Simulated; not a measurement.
## Bare Al-Cu alloy nanowire along [110] (74 atoms): a reference run and its variants

The cell holds 74 atoms: 37 Cu and 37 Al. Its edges and angles: a = 21.150 Å, b = 26.183 Å, c = 5.320 Å, α = 90.0°, β = 90.0°, γ = 90.0°. It derives from Al (fcc) and Cu. Hexagon section of size parameter 8.03 Å cut from fcc Al (a = 4.05 Å) along [110], 2 periods, 9 Å of vacuum, 37 atoms Cu at random; minimised with a classical potential (one cell length free). Vacuum lies along a and b. The structure repeats along c.

Geometry: as built.

Reference run: Kohn-Sham DFT, PBE, PAW (set soft_2), plane waves, cutoff 420 eV, k-mesh 1×1×4, methfessel-paxton smearing of 0.15 eV.

| Property | Result |
| --- | --- |
| r.m.s. force component | 0.2131 eV/Å |
| spacing of highest filled and lowest empty level | 0.0114 eV |
| SCF cycles | 12 |
| time | 5.7 min on 4 threads of Arm Neoverse V2, shared host |

**Question.** The same geometry is run again with each of these changes. How far do the results move, and how long does each run take?
- accuracy high
- cutoff 600 eV
- dispersion D4
- support functions high
- support functions medium
- Γ point alone

Differences are against the plane-wave reference (Kohn-Sham DFT, PBE, PAW (set soft_2), plane waves), whose r.m.s. force component is 0.213 eV/Å. Energies are set beside the reference only for runs with its functional, potentials and electron count. Times are for 4 threads of Arm Neoverse V2, shared host. The reference's time includes the DOS and grids, which some other runs skip.

| run | Δ force, r.m.s. (meV/Å) | share of r.m.s. force (%) | Δ energy (meV/atom) | cycles | time | host memory (GiB) |
| --- | --- | --- | --- | --- | --- | --- |
| reference | - | - | - | 12 | 5.7 min | 7.8 |
| accuracy high | 0.002 | 0.001 | 0 | 12 | 5.3 min | 7.9 |
| cutoff 600 eV | 0.537 | 0.252 | -1.71 | 13 | 9.1 min | 12 |
| dispersion D4 | 57.2 | 26.8 | - | 12 | 5.3 min | 7.7 |
| support functions high | 0.562 | 0.264 | -1.91 | 22 | 7.6 min | 7.2 |
| support functions medium | 0.709 | 0.333 | -1.99 | 18 | 2.7 min | 4.4 |
| Γ point alone | 223 | 105 | 116 | 17 | 67 s | 3.8 |

The change to dispersion D4 moves the forces by 57 meV/Å r.m.s. (27 %). Among numerical settings the force difference runs from 0.002 meV/Å (accuracy high) to 223 meV/Å (Γ point alone). Differences between support functions and plane waves include what basis error the plane-wave run still has. The cell is under 6 Å thick along one periodic direction, so every atom has periodic images of itself close by, which move with it and show among its neighbours and in g(r).

[Hosts, paths, dates, database ids (printed as entryN), source tags and the programs' standing remarks are cut or masked in the printed files.]
